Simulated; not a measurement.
Computed results, one entry a study.

```
A hypothetical structure for InW
1.0
     3.29103    0.00000    0.00000
     0.00000    3.29103    0.00000
     0.00000    0.00000    3.29103
W In
1 1
Direct
  0.00000 0.00000 0.00000
  0.50000 0.50000 0.50000
# method: DFT, r2SCAN, plane-wave PAW, files of the set soft_1, scalar-relativistic, no spin, cell and ions relaxed at zero pressure; PAW set soft_1
# program: unnamed code
# settings: cutoff 500 eV, 8×8×8 k-mesh, Fermi-Dirac occupations, smearing width 0.05 eV, PAW set soft 1
# cost: 1 run, 6.5 s in all on 4 threads of Arm Neoverse V2, shared host (the runs of this entry)
# notes: Spin-orbit coupling is left out, which can matter for elements this heavy. The runs have no spin, and magnetism wasn’t tested.
# space group, relaxed: Pm-3m
# conventional cell: a = 3.291, b = 3.291, c = 3.291 Å; α = 90.0°, β = 90.0°, γ = 90.0°
# volume per atom: 17.82 Å³ (guess 22.33)
```

[Logs are printed without paths, hosts, clocks, repeated set-up lines and the standing remarks that a program may print on its own settings, such as how far it seeks lower states.]

[Hosts, paths, dates, database ids (printed as entryN), source tags and the programs' standing remarks are cut or masked in the printed files.]
